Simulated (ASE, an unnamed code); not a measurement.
## Σ5 (001) twist boundary in a YSe-LaSe solid solution (80 atoms): a reference run and its variants

The cell holds 80 atoms: 18 La, 40 Se and 22 Y. Its edges and angles: a = 9.271 Å, b = 9.271 Å, c = 24.155 Å, α = 90.0°, β = 90.0°, γ = 90.0°. It derives from YSe and LaSe. Rock-salt YSe lattice (a = 5.8638 Å, the value set for the mixture); two grains turned against each other by 36.87 deg about [001]; 1 x 1 coincidence cells, 2 lattice periods a grain, two boundaries a cell, upper grain shifted by [0, 0] of the boundary cell and opened by 0.35 Å, no atom removed; 18 of 40 Y sites given to La at random (lattice constant by Vegard's rule between YSe and LaSe); not relaxed, displaced by a Gaussian of 0.02 Å. Regions: lower grain, 40 atoms (8 La, 20 Se and 12 Y); upper grain, 40 atoms (10 La, 20 Se and 10 Y).

Geometry: as in the input.

Reference run: Kohn-Sham DFT, PBE, PAW (set soft_2, large core), plane waves (unnamed code), cutoff 420 eV, k-mesh 2×2×1, gaussian smearing of 0.05 eV.

```
r.m.s. force component                           : 0.4067 eV/Å
pressure                                         : 1.808 GPa
spacing of highest filled and lowest empty level : 0.0213 eV
SCF cycles                                       : 14
time                                             : 7.2 min on 4 threads of AMD EPYC 7R43, shared host
```

**Question.** The same geometry is run again with each of these changes. How far do the results move, and how long does each run take?
- functional revPBE
- support functions low
- cutoff 350 eV
- Γ point alone

Differences are against the plane-wave reference (Kohn-Sham DFT, PBE, PAW (set soft_2, large core), plane waves), whose r.m.s. force component is 0.407 eV/Å. Energies are set beside the reference only for runs with its functional, potentials and electron count. The program adds a Pulay correction for the finite basis to its stress, so pressure follows the cutoff otherwise than in a code without one. Times are for 4 threads of AMD EPYC 7R43, shared host. The reference's time includes Bader charges, the DOS, ELF and grids, which some other runs skip.

| run | Δ force, r.m.s. (meV/Å) | share of r.m.s. force (%) | Δ energy (meV/atom) | Δ pressure (GPa) | cycles | time | host memory (GiB) |
| --- | --- | --- | --- | --- | --- | --- | --- |
| reference | - | - | - | - | 14 | 7.2 min | 6.1 |
| functional revPBE | 7.83 | 1.93 | - | 1.35 | 14 | 4 min | 6.0 |
| support functions low | 0.478 | 0.118 | -0.413 | 0.0049 | 17 | 3.8 min | 4.2 |
| cutoff 350 eV | 0.228 | 0.0562 | 2.59 | 0.0019 | 14 | 2.9 min | 6.4 |
| Γ point alone | 91.8 | 22.6 | -4.38 | 0.0028 | 17 | 41 s | 2.9 |

The change to functional revPBE moves the forces by 7.8 meV/Å r.m.s. (1.9 %). Among numerical settings the force difference runs from 0.23 meV/Å (cutoff 350 eV) to 92 meV/Å (Γ point alone). Differences between support functions and plane waves include what basis error the plane-wave run still has. 

[Logs are printed without paths, hosts, clocks, repeated set-up lines and the standing remarks that a program may print on its own settings, such as how far it seeks lower states.]

[Hosts, paths, dates, database ids (printed as entryN), source tags and the programs' standing remarks are cut or masked in the printed files.]
